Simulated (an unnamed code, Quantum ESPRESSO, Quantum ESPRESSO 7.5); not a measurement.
## Band offsets of the CuI/InP(110) superlattice, 5 + 5 layers, a = 5.9 Å

Wanted: the band alignment of the CuI/InP(110) superlattice, 5 + 5 layers, a = 5.9 Å.

Main program and level: Quantum ESPRESSO 7.5; plane-wave DFT, LDA, GBRV ultrasoft pseudopotentials (cross-check by the unnamed code with PAW datasets).

### Step 1. The structure

The cell holds 20 atoms: 5 Cu, 5 I, 5 In and 5 P. Its edges and angles: a = 5.900 Å, b = 4.172 Å, c = 20.860 Å, α = 90.0°, β = 90.0°, γ = 90.0°. Regions: CuI, 10 atoms (5 Cu and 5 I); InP, 10 atoms (5 In and 5 P). The structure's axis is c.

### Step 2. The superlattice in the unnamed code, atoms held

The atoms stay on the ideal cubic sites, so that each half of the superlattice is the very crystal whose bulk edges are computed below.

input.yaml reads:

```yaml
crystal:
  lattice:
    - [5.9, 0.0, 0.0]
    - [0.0, 4.171930009, 0.0]
    - [0.0, 0.0, 20.859650045]
  atoms:
    - { symbol: Cu, position: [0.0, 0.0, 0.0] }
    - { symbol: I, position: [0.25, 0.5, 0.0] }
    - { symbol: Cu, position: [0.5, 0.5, 0.1] }
    - { symbol: I, position: [0.75, 0.0, 0.1] }
    - { symbol: Cu, position: [0.0, 0.0, 0.2] }
    - { symbol: I, position: [0.25, 0.5, 0.2] }
    - { symbol: Cu, position: [0.5, 0.5, 0.3] }
    - { symbol: I, position: [0.75, 0.0, 0.3] }
    - { symbol: Cu, position: [0.0, 0.0, 0.4] }
    - { symbol: I, position: [0.25, 0.5, 0.4] }
    - { symbol: In, position: [0.5, 0.5, 0.5] }
    - { symbol: P, position: [0.75, 0.0, 0.5] }
    - { symbol: In, position: [0.0, 0.0, 0.6] }
    - { symbol: P, position: [0.25, 0.5, 0.6] }
    - { symbol: In, position: [0.5, 0.5, 0.7] }
    - { symbol: P, position: [0.75, 0.0, 0.7] }
    - { symbol: In, position: [0.0, 0.0, 0.8] }
    - { symbol: P, position: [0.25, 0.5, 0.8] }
    - { symbol: In, position: [0.5, 0.5, 0.9] }
    - { symbol: P, position: [0.75, 0.0, 0.9] }
kpoints:
  mp_grid: { grid: [6, 8, 1] }
hamiltonian:
  xc: lda
scf:
  occupations: { method: fermi_dirac, width: 0.02 }
  convergence: { dr2_threshold: 1.0e-08 }
output:
  eigenvalues: true
  write_potential: true
  write_density: true
  volumetric_format: npy
checkpoint:
  write: relax.run
  compress: false
  write_wavefunctions: false
```

Started as:

```sh
$ dft run input.yaml --threads 4 --pin off --max-ram 16384MiB --backend cpu --events-out ev --progress --plain --runs-dir out
```

Numbers of over 12 decimals in the logs are rounded to 6 here.

Log:

```text
Engine: dft, aarch64-unknown-linux-gnu
Pseudopotentials: kind: paw
Pseudopotential: Cu, paw, valence charge 19, recommended cutoff 420 eV (normal), Cu.paw
Pseudopotential: I, paw, valence charge 17, recommended cutoff 420 eV (normal), I.paw
Pseudopotential: In, paw, valence charge 13, recommended cutoff 420 eV (normal), In.paw
Pseudopotential: P, paw, valence charge 5, recommended cutoff 420 eV (normal), P.paw
Functional definition: SPW92
  exchange = slater_x
  correlation = pw_c
Crystal: 20 atoms, lattice volume = 513.447 Å³
Basis set: ecut = 420 eV, 9967 PW (Γ)
Bands: 162, of which v1, the nominal top of the filled ones, is band 135 counted from 1 (134 counted from 0)
Symmetry: 4 space group operations
Space group: Pmm2 (ITA 25), of the structure as read, at distance tolerance 8.0e-5 Å
k-points: 20 of 48 (time reversal used)
Non-local potential: Cu, projectors of the file, l = 0: 3, l = 1: 2, l = 2: 3, l = 3: 1
Non-local potential: I, projectors of the file, l = 0: 2, l = 1: 2, l = 2: 2, l = 3: 2
Non-local potential: In, projectors of the file, l = 0: 2, l = 1: 2, l = 2: 2, l = 3: 2
Non-local potential: P, projectors of the file, l = 0: 2, l = 1: 2, l = 2: 2
PAW form: soft (Blöchl's): semilocal exchange-correlation on the pseudo side does not see the compensation charge
PAW frozen core: Cu, regenerated for the run's functional, and the local potential with it (the file was generated under x = pbe(κ = 0.804, μ = 0.219515), c = pbe(β = 0.066725))
PAW frozen core: I, regenerated for the run's functional, and the local potential with it (the file was generated under x = pbe(κ = 0.804, μ = 0.219515), c = pbe(β = 0.066725))
PAW frozen core: In, regenerated for the run's functional, and the local potential with it (the file was generated under x = pbe(κ = 0.804, μ = 0.219515), c = pbe(β = 0.066725))
PAW frozen core: P, regenerated for the run's functional, and the local potential with it (the file was generated under x = pbe(κ = 0.804, μ = 0.219515), c = pbe(β = 0.066725))
PAW one-centre angular grid: Cu, 590 points (default); XC on 64 Gauss nodes
PAW one-centre angular grid: I, 590 points (default); XC on 64 Gauss nodes
PAW one-centre angular grid: In, 590 points (default); XC on 64 Gauss nodes
PAW one-centre angular grid: P, 110 points (default); XC on 64 Gauss nodes
Initial density: superposition of atomic densities (neutral atoms: chi_scale 0, normalization atom), corrected by the library's trained network
Initial wavefunctions: pseudopotential atomic-orbital guess
Functional: x = slater, c = lda
SCF iter   1: F=—  HF=-100475.017619 eV  |F-HF|=—  |Δ(HF+E_count)|=         —  Δρ=1.01e-2  dr2=3.90e-1  ethr=1.77e-3  ⟨swp⟩=8.1  Hψ=13501  notcnv=0  defer=130
preconditioner: auto → Resta (q_TF=auto, 2.451 Å⁻¹)  ε∞=5.0  [insulator: Δε(μ)=0.434 eV  Ē_g=10.955 eV  σ=0.020 eV  W_gap=1.00  n_scr=134 (ndim 8)  ℏωp=22.0 eV  f_vac=0.090  D(μ)=0.00/eV (n_scr^D=0)  ε∞_Penn≈5.0]
SCF iter   2: F=—  HF=-100474.957287 eV  |F-HF|=—  |Δ(HF+E_count)|=   6.03e-2  Δρ=6.58e-3  dr2=1.69e-1  ethr=1.44e-4  ⟨swp⟩=3.0  Hψ=6914  notcnv=0  defer=421
SCF iter   3: F=—  HF=-100474.919601 eV  |F-HF|=—  |Δ(HF+E_count)|=   3.77e-2  Δρ=3.83e-3  dr2=4.56e-2  ethr=6.27e-5  ⟨swp⟩=3.2  Hψ=6186  notcnv=0  defer=421
SCF iter   4: F=—  HF=-100474.910130 eV  |F-HF|=—  |Δ(HF+E_count)|=   9.47e-3  Δρ=1.55e-3  dr2=8.57e-3  ethr=1.69e-5  ⟨swp⟩=2.0  Hψ=4329  notcnv=0  defer=418
SCF iter   5: F=—  HF=-100474.908961 eV  |F-HF|=—  |Δ(HF+E_count)|=   1.17e-3  Δρ=9.72e-4  dr2=3.20e-3  ethr=3.17e-6  ⟨swp⟩=2.0  Hψ=5556  notcnv=0  defer=418
SCF iter   6: F=—  HF=-100474.908281 eV  |F-HF|=—  |Δ(HF+E_count)|=   6.80e-4  Δρ=1.54e-4  dr2=1.52e-4  ethr=1.18e-6  ⟨swp⟩=2.0  Hψ=5586  notcnv=0  defer=418
SCF iter   7: F=—  HF=-100474.908327 eV  |F-HF|=—  |Δ(HF+E_count)|=   4.62e-5  Δρ=8.51e-5  dr2=3.23e-5  ethr=5.62e-8  ⟨swp⟩=2.9  Hψ=3907  notcnv=0  defer=418
SCF iter   8: F=—  HF=-100474.908318 eV  |F-HF|=—  |Δ(HF+E_count)|=   9.52e-6  Δρ=9.60e-5  dr2=3.04e-5  ethr=1.20e-8  ⟨swp⟩=2.4  Hψ=5562  notcnv=0  defer=418
SCF iter   9: F=—  HF=-100474.908316 eV  |F-HF|=—  |Δ(HF+E_count)|=   1.52e-6  Δρ=2.23e-5  dr2=2.17e-6  ethr=1.13e-8  ⟨swp⟩=2.0  Hψ=5486  notcnv=0  defer=418
SCF iter  10: F=—  HF=-100474.908483 eV  |F-HF|=—  |Δ(HF+E_count)|=   1.67e-4  Δρ=9.85e-6  dr2=3.77e-7  ethr=8.05e-10  ⟨swp⟩=2.9  Hψ=5826  notcnv=0  defer=418
SCF iter  11: F=—  HF=-100474.908483 eV  |F-HF|=—  |Δ(HF+E_count)|=   3.36e-8  Δρ=2.13e-6  dr2=2.07e-8  ethr=1.40e-10  ⟨swp⟩=2.7  Hψ=4440  notcnv=0  defer=418
SCF iter  12: F=-100474.908483 eV  HF=-100474.908483 eV  |F-HF|=5.53e-10  |Δ(HF+E_count)|=  6.11e-10  Δρ=7.50e-7  dr2=3.01e-9  ethr=3.70e-12  ⟨swp⟩=12.2  Hψ=12959  notcnv=0
SCF 1 converged in 12 iterations: F = -100474.908483 eV  dr2 = 3.01e-9
  greatest PAW one-centre occupation: 1.000 electrons in one spin orbital (limit 2), on the Cu atom at site 6 (counted from 0), in its partial waves of l = 0
SCF converged after 12 iterations
Free energy (F): -100474.908483 eV
Harris-Foulkes:  -100474.908483 eV  (|F-HF|=5.53e-10)
Internal energy: -100474.908483 eV  (E = F + TS)
E sigma→0 (E₀):  -100474.908483 eV
Entropy (-TS):   -0.000000 eV (-0.000 meV/atom)
Fermi energy:    8.197922 eV
--- Per-component energies (eV) ---
  E_band       = -4650.614055
  E_kinetic    = 4030.498942
  E_local      = -71200.543346  (includes V_loc(G=0)·N_el)
  E_nonlocal   = 3630.228533
  E_hartree    = 33464.735883
  E_xc         = -2446.550292
  E_vxc        = -2019.729707  (∫ρ·V_xc dr)
  E_paw        = -54100.680441  (= ΣΔE_a)
  E_vpaw       = -6020.530992  (= ΣTr[D̂ρ^β])
  E_aug_tail   = 0.001600  (compensation charges beyond the density's cutoff)
  E_ewald      = -13860.763177
  E_core_change = 8.163815  (= ΣΔE_core)
  E_smearing   = -0.000000  (= −TS)
  E_closure    = 0.000000  (closes the sum)
  Σ components = -100474.908483   (vs F -100474.908483, Δ=0.00e0)
--- Band table (eV; the first three rows and the last of 20) ---
  k-point 0: bands = [... 131 lower, 7.7422, 7.8306, 7.9058, 7.9116, 8.4674, 9.7233, 9.7697, 9.8297, ... 23 higher]
  k-point 1: bands = [... 131 lower, 7.1518, 7.2240, 7.6358, 7.8855, 9.2172, 10.0476, 10.2416, 10.3055, ... 23 higher]
  k-point 2: bands = [... 131 lower, 6.7238, 6.7600, 7.1458, 7.7417, 9.8219, 10.2582, 10.3404, 10.4754, ... 23 higher]
  k-point 19: bands = [... 131 lower, 6.7852, 6.7954, 7.1183, 7.3721, 9.1588, 9.5671, 10.3941, 10.5886, ... 23 higher]
```

It took 67 s on 4 threads of Arm Neoverse V2, shared host; peak memory 2.5 GiB; 4.4 min of CPU time.

Read from the output:

```
free energy         : -100474.9085 eV
Fermi energy        : 8.198 eV
gap by band count   : 0.5558 eV
symmetry operations : 4
```

(Part 1 of 8 ends here.)

[Logs are printed without paths, hosts, clocks, repeated set-up lines and the standing remarks that a program may print on its own settings, such as how far it seeks lower states.]

[Hosts, paths, dates, database ids (printed as entryN), source tags and the programs' standing remarks are cut or masked in the printed files.]

[Maps of the electrostatic potential energy from the unnamed code leave out the sawtooth potential of an applied field or a dipole correction, so their vacuum need not be flat; planar profiles and work functions include it.]
